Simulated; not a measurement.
# What other settings do to the phonons of AlH3 (model cell, started as ReO3 type)

Wanted: the effect of changed and faulty phonon settings on AlH3 (model cell, started as ReO3 type).

Main program and level: unnamed code; DFT PBEsol, scalar-relativistic, plane waves, PAW.

The structure was built from a prototype and need not be the compound's stable phase.

**1. Starting point**

The structure is cubic, space group Pm-3m (No. 221). Conventional cell: a = 3.412 Å, b = 3.412 Å, c = 3.412 Å, α = 90.00°, β = 90.00°, γ = 90.00°. Nearest to Al lie 6 H at 1.71 Å. Nearest to H lie 2 Al at 1.71 Å. Farther neighbours are not listed.

**2. Linear response at the zone centre**

The cell comes from relaxations at this level that are not shown. The zone centre comes first: it holds the modes that light can see, as far as symmetry allows. The response to a homogeneous field gives the Born charges and the dielectric tensor, and its change with displacement the Raman tensors.

Contents of input.yaml:

```yaml
crystal:
  lattice:
    - [3.4120061138, 0.0, 0.0]
    - [0.0, 3.4120061138, 0.0]
    - [0.0, 0.0, 3.4120061138]
  atoms:
    - { symbol: Al, position: [0.0, 0.0, 0.0] }
    - { symbol: H, position: [0.5, 0.0, 0.0] }
    - { symbol: H, position: [0.0, 0.5, 0.0] }
    - { symbol: H, position: [0.0, 0.0, 0.5] }
kpoints:
  mp_grid: { grid: [12, 12, 12] }
hamiltonian:
  xc: pbesol
scf:
  occupations: { method: fixed }
output:
  eigenvalues: true
phonons:
  method: dfpt
  dielectric: true
  rigid_motions: translations
  raman: true
```

On the command line:

```bash
$ dft run input.yaml --threads 4 --pin off --max-ram 7168MiB --backend cpu --events-out ev --progress --plain --runs-dir out
```

Numbers of over 12 decimals in the logs are rounded to 6 here.

What it wrote:

```text
Engine: dft, aarch64-unknown-linux-gnu
Pseudopotentials: kind: paw
Pseudopotential: Al, paw, valence charge 3, recommended cutoff 420 eV (normal), Al.paw
Pseudopotential: H, paw, valence charge 1, recommended cutoff 420 eV (normal), H.paw
Functional definition: PBEsol
  exchange = pbesol_x
  correlation = pbesol_c
Crystal: 4 atoms, lattice volume = 39.722 Å³
Basis set: ecut = 420 eV, 751 PW (Γ), exchange–correlation on 48×48×48 points (8 copies of the dense FFT grid, shifted against one another)
Bands: 7, of which v1, the nominal top of the filled ones, is band 3 counted from 1 (2 counted from 0)
Symmetry: 48 space group operations
k-points: 518 of 1728 (irreducible under 2 space group operations, time reversal used)
Non-local potential: Al, projectors of the file, l = 0: 2, l = 1: 2, l = 2: 1
Non-local potential: H, projectors of the file, l = 0: 2, l = 1: 1
PAW form: soft (Blöchl's): semilocal exchange-correlation on the pseudo side does not see the compensation charge
PAW frozen core: Al, regenerated for the run's functional, and the local potential with it (the file was generated under x = pbe(κ = 0.804, μ = 0.219515), c = pbe(β = 0.066725))
PAW one-centre angular grid: Al, 110 points (default); XC on 64 Gauss nodes
PAW one-centre angular grid: H, 110 points (default); XC on 64 Gauss nodes
Initial density: superposition of atomic densities (neutral atoms: chi_scale 0, normalization atom), corrected by the library's trained network
Initial wavefunctions: pseudopotential atomic-orbital guess
Functional: x = pbesol(κ = 0.804, μ = 0.123457), c = pbesol(β = 0.046)
SCF iter   1: F=—  HF=-571.346051 eV  |F-HF|=—  |Δ(HF+E_count)|=         —  Δρ=7.59e-3  dr2=1.52e-2  ethr=1.77e-3  ⟨swp⟩=4.3  Hψ=26780  notcnv=0  defer=861
preconditioner: auto → none  [insulator: Δε(μ)=0.405 eV  Ē_g=10.793 eV  n_scr=6 (ndim 8)  ℏωp=14.4 eV  f_vac=0.013  ε∞_Penn≈2.8]
SCF iter   2: F=—  HF=-571.342029 eV  |F-HF|=—  |Δ(HF+E_count)|=   4.02e-3  Δρ=2.56e-3  dr2=1.71e-3  ethr=2.53e-4  ⟨swp⟩=1.9  Hψ=8608  notcnv=0  defer=862
SCF iter   3: F=—  HF=-571.341690 eV  |F-HF|=—  |Δ(HF+E_count)|=   3.39e-4  Δρ=1.52e-4  dr2=5.71e-6  ethr=2.86e-5  ⟨swp⟩=3.0  Hψ=6223  notcnv=0  defer=1029
SCF iter   4: F=—  HF=-571.341704 eV  |F-HF|=—  |Δ(HF+E_count)|=   1.45e-5  Δρ=2.80e-5  dr2=1.82e-7  ethr=9.51e-8  ⟨swp⟩=2.1  Hψ=5771  notcnv=0  defer=233
SCF iter   5: F=—  HF=-571.341705 eV  |F-HF|=—  |Δ(HF+E_count)|=   8.29e-7  Δρ=2.14e-6  dr2=1.57e-9  ethr=3.03e-9  ⟨swp⟩=2.1  Hψ=5135  notcnv=0
SCF iter   6: F=-571.341705 eV  HF=-571.341705 eV  |F-HF|=6.71e-12  |Δ(HF+E_count)|=   4.88e-9  Δρ=2.94e-7  dr2=3.43e-11  ethr=1.67e-12  ⟨swp⟩=8.8  Hψ=22497  notcnv=0
SCF 1 converged in 6 iterations: F = -571.341705 eV  dr2 = 3.43e-11
  greatest PAW one-centre occupation: 0.389 electrons in one spin orbital (limit 2), on the Al atom at site 0 (counted from 0), in its partial waves of l = 0
DFPT response loops at Γ: preconditioner auto → none (the input reference at scf.mixing.eps_inf says where Resta's filter doesn't serve); β = 0.50; Broyden in place of MSR1
── the response to a field inside a basis, on 12×12×12 k-points: an SCF that follows is theirs, and a resumed run solves both again ──
Bands: 4, of which v1, the nominal top of the filled ones, is band 3 counted from 1 (2 counted from 0)
k-points: 56 of 1728
Initial density: handed on by an earlier stage of this run
Initial wavefunctions: pseudopotential atomic-orbital guess (no wavefunctions were taken with the density)
Eigensolver: Dense (56 Hₖ)
SCF iter   1: F=—  HF=-571.342731 eV  |F-HF|=—  |Δ(HF+E_count)|=         —  Δρ=2.67e-4  dr2=4.28e-6  ethr=1.00e-1
preconditioner: auto → none  [insulator: Δε(μ)=0.847 eV  Ē_g=8.165 eV  n_scr=6 (ndim 8)  ℏωp=14.4 eV  f_vac=0.019  ε∞_Penn≈4.1]
SCF iter   2: F=—  HF=-571.342736 eV  |F-HF|=—  |Δ(HF+E_count)|=   5.02e-6  Δρ=1.34e-4  dr2=1.05e-6  ethr=7.13e-8
SCF iter   3: F=—  HF=-571.342738 eV  |F-HF|=—  |Δ(HF+E_count)|=   1.92e-6  Δρ=4.28e-6  dr2=2.05e-9  ethr=1.74e-8
SCF iter   4: F=-571.342738 eV  HF=-571.342738 eV  |F-HF|=1.35e-11  |Δ(HF+E_count)|=   2.87e-9  Δρ=1.30e-7  dr2=4.57e-12  ethr=3.41e-11
SCF 1 converged in 4 iterations: F = -571.342738 eV  dr2 = 4.57e-12
DFPT response loops at Γ: mixed as the last ones told, above
DFPT response loops at Γ: mixed as the last ones told, above
DFPT response loops at Γ: mixed as the last ones told, above
SCF converged after 6 iterations
Free energy (F): -571.341705 eV
Harris-Foulkes:  -571.341705 eV  (|F-HF|=6.71e-12)
Internal energy: -571.341705 eV  (E = F + TS)
E sigma→0 (E₀):  -571.341705 eV
Fermi energy:    0.728613 eV
--- Per-component energies (eV) ---
  E_band       = -18.598066
  E_kinetic    = 65.496362
  E_local      = -63.036785  (includes V_loc(G=0)·N_el)
  E_nonlocal   = 14.156225
  E_hartree    = 17.013535
  E_xc         = -65.917776
  E_vxc        = -63.728521  (∫ρ·V_xc dr)
  E_paw        = -456.203927  (= ΣΔE_a)
  E_vpaw       = -5.508182  (= ΣTr[D̂ρ^β])
  E_aug_tail   = -0.004236  (compensation charges beyond the density's cutoff)
  E_ewald      = -82.864241
  E_core_change = 0.019139  (= ΣΔE_core)
  E_smearing   = -0.000000  (= −TS)
  E_closure    = 0.000000  (closes the sum)
  Σ components = -571.341705   (vs F -571.341705, Δ=0.00e0)
--- Band table (eV; the first three rows and the last of 518) ---
  k-point 0: bands = ["-8.0823", "0.3638", "0.3638", "6.0327", "6.0327", "6.0327", "10.4661"]
  k-point 1: bands = ["-8.0084", "0.0491", "0.3865", "6.0974", "6.0974", "6.2303", "10.7498"]
  k-point 2: bands = ["-7.7901", "-0.7317", "0.4497", "6.2872", "6.2872", "6.7103", "11.5067"]
  k-point 517: bands = ["-2.3970", "-2.3970", "-2.3970", "1.2268", "6.2766", "6.2766", "6.2766"]
--- Phonons (Γ-DFPT): 3 representative perturbations + reference, on 518 of 1728 k-points (Σ response iterations 11) ---
  k mesh reduced under 2 symmetry operations, with k and −k counted as one. Each operation leaves every solved perturbation unchanged. A smaller set is not considered because the run solves the response to a homogeneous field
  ASR residual: 1.583e-4 → 0.000e0 eV/Å²; symmetrization residual: 1.410e-7 eV/Å²
  ASR residual per site (eV/Å²): 1.58e-4 1.16e-4 1.16e-4 1.16e-4
  Γ frequencies (cm⁻¹): 0.00 0.00 0.00 492.27 492.27 492.27 571.66 571.66 571.66 1863.63 1863.63 1863.63
  ε∞ (high-frequency dielectric tensor):
        4.055803     0.000000     0.000000
        0.000000     4.055803     0.000000
        0.000000     0.000000     4.055803
  ε⁰ (static dielectric tensor: ions relaxed, cell fixed):
       11.692294     0.000000    -0.000000
        0.000000    11.692294    -0.000000
       -0.000000    -0.000000    11.692294
  ε⁰ − ε∞ (ionic part):
        7.636491     0.000000    -0.000000
        0.000000     7.636491    -0.000000
       -0.000000    -0.000000     7.636491
  softest optical mode at Γ: 492.27 cm⁻¹; the repairs (sum rule, projections) moved no ω² at Γ by more than (5.64 cm⁻¹)²
  Born effective charges Z* (e; rows j = field, columns β = displacement):
    site 0:
         2.79501   -0.00000   -0.00000
         0.00000    2.79501    0.00000
         0.00000   -0.00000    2.79501
    site 1:
        -1.61767   -0.00000    0.00000
        -0.00000   -0.58867    0.00000
         0.00000    0.00000   -0.58867
    site 2:
        -0.58867    0.00000    0.00000
         0.00000   -1.61767    0.00000
         0.00000    0.00000   -0.58867
    site 3:
        -0.58867    0.00000    0.00000
        -0.00000   -0.58867    0.00000
         0.00000    0.00000   -1.61767
  Z* charge neutrality: 2.389e-6 e pre-enforcement
  k-mesh period / interband length: 40.9 Å / 1.80 Å = 22.74 at k = (-0.5000, -0.5000, -0.5000), direct gap 3.624 eV — 14 or more, which is no proof of convergence
  Raman tensors (in the event stream and the table raman_tensors.tsv): an entry may err by 1.2e-3 Å², one of the second-order susceptibility by 1.1e-19 pm/V (basis, points and sum rule); their sum over the sites missed zero by 1.041e-20 Å² ahead of its enforcement
  optical modes at Γ without the LO–TO term, one row a degenerate level:
      ω (cm⁻¹)  modes    IR ((D/Å)²/amu)  static Raman (Å⁴/amu)  depolarisation
        492.27      3            92.5989                 0.0000               —
        571.66      3             0.0000                 0.0000               —
       1863.63      3           154.7096                 0.0000               —
  optical modes at Γ + LO–TO along q̂ = [1.0000, 0.0000, 0.0000]:
      ω (cm⁻¹)  modes    IR ((D/Å)²/amu)  static Raman (Å⁴/amu)  depolarisation
        492.27      2            61.7326                 0.0000               —
        571.66      3             0.0000                 0.0000               —
        757.03      1            19.7931                 0.0000               —
       1863.63      2           103.1397                 0.0000               —
       2057.60      1            62.6430                 0.0000               —
  optical modes at Γ + LO–TO along q̂ = [0.0000, 1.0000, 0.0000]:
      ω (cm⁻¹)  modes    IR ((D/Å)²/amu)  static Raman (Å⁴/amu)  depolarisation
        492.27      2            61.7326                 0.0000               —
        571.66      3             0.0000                 0.0000               —
        757.03      1            19.7931                 0.0000               —
       1863.63      2           103.1397                 0.0000               —
       2057.60      1            62.6430                 0.0000               —
  optical modes at Γ + LO–TO along q̂ = [0.0000, 0.0000, 1.0000]:
      ω (cm⁻¹)  modes    IR ((D/Å)²/amu)  static Raman (Å⁴/amu)  depolarisation
        492.27      2            61.7326                 0.0000               —
        571.66      3             0.0000                 0.0000               —
        757.03      1            19.7931                 0.0000               —
       1863.63      2           103.1397                 0.0000               —
       2057.60      1            62.6430                 0.0000               —
```

Wall time 24 s (4 threads of Arm Neoverse V2, shared host); peak memory 0.73 GiB; 92 s of CPU time.

Numbers from this step:

- gap on the k-mesh: 0.4981 eV
- volume per atom: 9.930 Å³
- sum-rule residual before enforcement: 1.58e-4 eV/Å²
- miss of the charge sum rule: 2.39e-6 e
- point group: m-3m
- highest optical mode at the zone centre (no LO-TO term): 1864 cm⁻¹
- lowest optical zone-centre mode: 492.3 cm⁻¹
- mean high-frequency dielectric constant: 4.056
- largest Born charge (third of the trace): 2.795 e
- mean static dielectric constant: 11.69
- top of the zone-centre spectrum with the field: 2058 cm⁻¹

Without the LO-TO term. Patterns of degenerate modes are one choice out of their space. Modes at Γ, with each element's share of the kinetic energy:

```
mode  frequency (cm⁻¹)  symmetry  Al %  H %
   1               0.0  acoustic    90   10
   2               0.0  acoustic    90   10
   3               0.0  acoustic    90   10
   4             492.3       T1u     8   92
   5             492.3       T1u     8   92
   6             492.3       T1u     8   92
   7             571.7       T2u     0  100
   8             571.7       T2u     0  100
   9             571.7       T2u     0  100
  10            1863.6       T1u     2   98
  11            1863.6       T1u     2   98
  12            1863.6       T1u     2   98
```

Displacements in mode 6 (492.3 cm⁻¹), the largest set to 1:
```
Al1  0.01 -0.08  0.07
H2  -0.02  1.00 -0.80
H3  -0.09  0.20 -0.80
H4  -0.09  1.00 -0.16
```

Displacements in mode 10 (1863.6 cm⁻¹), the largest set to 1:
```
Al1  0.00 -0.03  0.00
H2   0.00 -0.13  0.00
H3   0.00  1.00  0.00
H4   0.00 -0.13  0.01
```

Before it was imposed, the acoustic sum rule was missed by 1.6e-4 eV/Å² and the charge sum rule by 2.4e-6 e. Small misses are needed for a sound result but don't prove that mesh and cutoff are converged. The lowest optical mode is real, 492 cm⁻¹.

**3. Response at finite wavevector**

Stability and thermal properties need the whole zone. Linear response on a 4×4×4 q mesh gives force constants as far as a supercell of that size would, and the tensors from the zone-centre run are typed in so that the long-range dipole term is interpolated apart.

input.yaml, the sections that differ from step 2:

```yaml
phonons:
  method: dfpt
  qmesh: [4, 4, 4]
  temperatures: { t_max: 1000, t_step: 50 }
  qpath:
    path:
      - [[0.0, 0.0, 0.0], [0.0, 0.5, 0.0], [0.5, 0.5, 0.0], [0.0, 0.0, 0.0], [0.5, 0.5, 0.5], [0.0, 0.5, 0.0]]
      - [[0.5, 0.5, 0.5], [0.5, 0.5, 0.0]]
    npoints: 10
  non_analytic_term:
    high_frequency_dielectric_tensor: [[4.0558, 0.0, 0.0], [0.0, 4.0558, 0.0], [0.0, 0.0, 4.0558]]
    born_effective_charges:
      - { species: Al, tensor: [[2.795, 0.0, 0.0], [0.0, 2.795, 0.0], [0.0, 0.0, 2.795]] }
      - { species: H, tensor: [[-1.6177, 0.0, 0.0], [0.0, -0.5887, 0.0], [0.0, 0.0, -0.5887]] }
      - { species: H, tensor: [[-0.5887, 0.0, 0.0], [0.0, -1.6177, 0.0], [0.0, 0.0, -0.5887]] }
      - { species: H, tensor: [[-0.5887, 0.0, 0.0], [0.0, -0.5887, 0.0], [0.0, 0.0, -1.6177]] }
    source: "zone-centre run at this cell"
# crystal, kpoints, hamiltonian, scf, output: as in step 2
```

What it wrote:

```text
[...]
Crystal: 4 atoms, lattice volume = 39.722 Å³
Basis set: ecut = 420 eV, 751 PW (Γ), exchange–correlation on 48×48×48 points (8 copies of the dense FFT grid, shifted against one another)
Bands: 7, of which v1, the nominal top of the filled ones, is band 3 counted from 1 (2 counted from 0)
Symmetry: 48 space group operations
k-points: 84 of 1728
[...]
SCF iter   1: F=—  HF=-571.346057 eV  |F-HF|=—  |Δ(HF+E_count)|=         —  Δρ=7.59e-3  dr2=1.51e-2  ethr=1.77e-3  ⟨swp⟩=4.3  Hψ=4336  notcnv=0  defer=137
[...]
SCF iter   7: F=-571.341705 eV  HF=-571.341705 eV  |F-HF|=0.00e0  |Δ(HF+E_count)|=  1.50e-11  Δρ=1.71e-8  dr2=6.84e-14  ethr=1.00e-12  ⟨swp⟩=6.8  Hψ=3138  notcnv=0
SCF 1 converged in 7 iterations: F = -571.341705 eV  dr2 = 6.84e-14
[...]
NSCF: frozen V_eff on 84 k-points
[...]
DFPT response loops at q = (0, 0, 0) (fractional): preconditioner auto → none (the input reference at scf.mixing.eps_inf says where Resta's filter doesn't serve); β = 0.50; Broyden in place of MSR1
[...]
SCF converged after 7 iterations
Free energy (F): -571.341705 eV
[...]
Internal energy: -571.341705 eV  (E = F + TS)
E sigma→0 (E₀):  -571.341705 eV
Fermi energy:    0.728612 eV
[...]
--- Band table (eV; the first three rows and the last of 84) ---
[...]
--- Phonons (Γ-DFPT): 3 representative perturbations + reference (Σ response iterations 10) ---
  ASR residual: 8.009e-5 → 0.000e0 eV/Å²; symmetrization residual: 5.766e-8 eV/Å²
  ASR residual per site (eV/Å²): 8.01e-5 4.22e-5 4.22e-5 4.22e-5
[...]
--- Phonons (arbitrary-q DFPT): 10 irreducible q on the 4×4×4 mesh ---
  q = [0.0000, 0.0000, 0.0000] (star 1, of the zone-centre solve; hermiticity 9.43e-9, symmetrization 3.49e-15): -0.00 0.00 0.00 492.27 492.27 492.27 571.66 571.66 571.66 1863.63 1863.63 1863.63
  q = [0.0000, 0.0000, 0.2500] (star 6, 7 solved perturbations in 3612 linear systems a pass and spin channel, the states on 588 of 1728 k-point pairs; hermiticity 1.14e-8, symmetrization 3.39e-15): 103.27 103.27 248.02 516.32 516.32 582.19 582.19 591.26 762.54 1867.31 1867.31 2047.54
[...]
q = [0.0000, 0.2500, -0.5000] (star 12, 12 solved perturbations on 588 of 1728 k-point pairs; hermiticity 8.60e-9, symmetrization 1.09e-10): 163.29 242.41 287.73 397.36 571.82 598.10 615.50 683.55 795.59 1704.88 1874.05 2084.69
[...]
sum rule: each row above includes the acoustic sum rule's correction from the zone centre's row sums; it moved no ω² by more than (3.38 cm⁻¹)²
  mesh force constants: q→R imaginary residual 3.09e-43; ASR residual 8.009e-5 → 0.000e0 eV/Å²; symmetrization residual 1.599e-14 eV/Å²
  interpolated dispersion: 63 rows × 12 modes
  density of states and harmonic sums: on the 20×20×20 q-mesh, interpolated from the force constants of a 4×4×4 supercell (with the dipole–dipole term of supplied tensors)
  largest difference from the sums on the solved wave vectors: F 4.29e-3 eV, S 1.32e-5 and C_V 9.29e-6 eV/K
  zero-point energy: 0.608012 eV/cell   skipped modes (ω ≤ 0): 122, of them read as no rigid motion or as one in doubt: 119 (3.400e-1 modes/cell left out, lowest -314.74 cm⁻¹)   left out of the sums: 2.84e-2 of the cell's modes: C_V's classical limit lies that fraction below 3 k_B per atom; for a crystal, a wire or a layer, F and S can be off by more, and a phonons.interpolated_qmesh denser along its periods is the remedy for the sampling
```

Run time: 91 s. Hardware: 4 threads; peak memory 1.2 GiB; 5.9 min of CPU time.

This step gave:

```
gap on the k-mesh                                       : 0.4982 eV
sum-rule residual before enforcement                    : 8.01e-5 eV/Å²
lowest frequency on the path                            : -314.7 cm⁻¹
highest frequency on the path or at a solved wavevector : 2152 cm⁻¹
lowest mode on the q mesh (acoustic modes at Γ apart)   : -314.7 cm⁻¹
```

Frequencies (cm⁻¹) solved at each irreducible wavevector; negative means imaginary. Frequencies by wavevector, by row:

```
q in reciprocal lattice units  star  mode 1  mode 2  mode 3  mode 4  mode 10  mode 11  mode 12
                        0 0 0     1       0       0       0   492.3     1864     1864     1864
                     0 0 0.25     6   103.3   103.3     248   516.3     1867     1867     2048
                     0 0 -0.5     3   139.9   139.9   353.8     538     1871     1871     2036
                  0 0.25 0.25    12   139.7   219.2   281.8     403     1759     1871     2081
                  0 0.25 -0.5    12   163.3   242.4   287.7   397.4     1705     1874     2085
                  0 -0.5 -0.5     3  -314.2   180.3   378.4   378.4     1515     1878     2100
               0.25 0.25 0.25     8     227     227     322   354.8     1761     1761     2111
               0.25 0.25 -0.5    12   222.1   247.5   253.1   322.9     1686     1763     2120
               0.25 -0.5 -0.5     6  -314.6     233     233   324.6     1552     1745     2135
               -0.5 -0.5 -0.5     1  -314.7  -314.7  -314.7   430.9     1584     1584     2152
```

Symmetry leaves 10 wavevectors to solve. The lowest mode among them, the acoustic zeros apart, lies at q = (-0.5, -0.5, -0.5) and is imaginary, 314.7i cm⁻¹, so the energy falls along it.

(Continued in part 2 of 2.)

[Logs are printed without paths, hosts, clocks, repeated set-up lines and the standing remarks that a program may print on its own settings, such as how far it seeks lower states.]

[Hosts, paths, dates, database ids (printed as entryN), source tags and the programs' standing remarks are cut or masked in the printed files.]
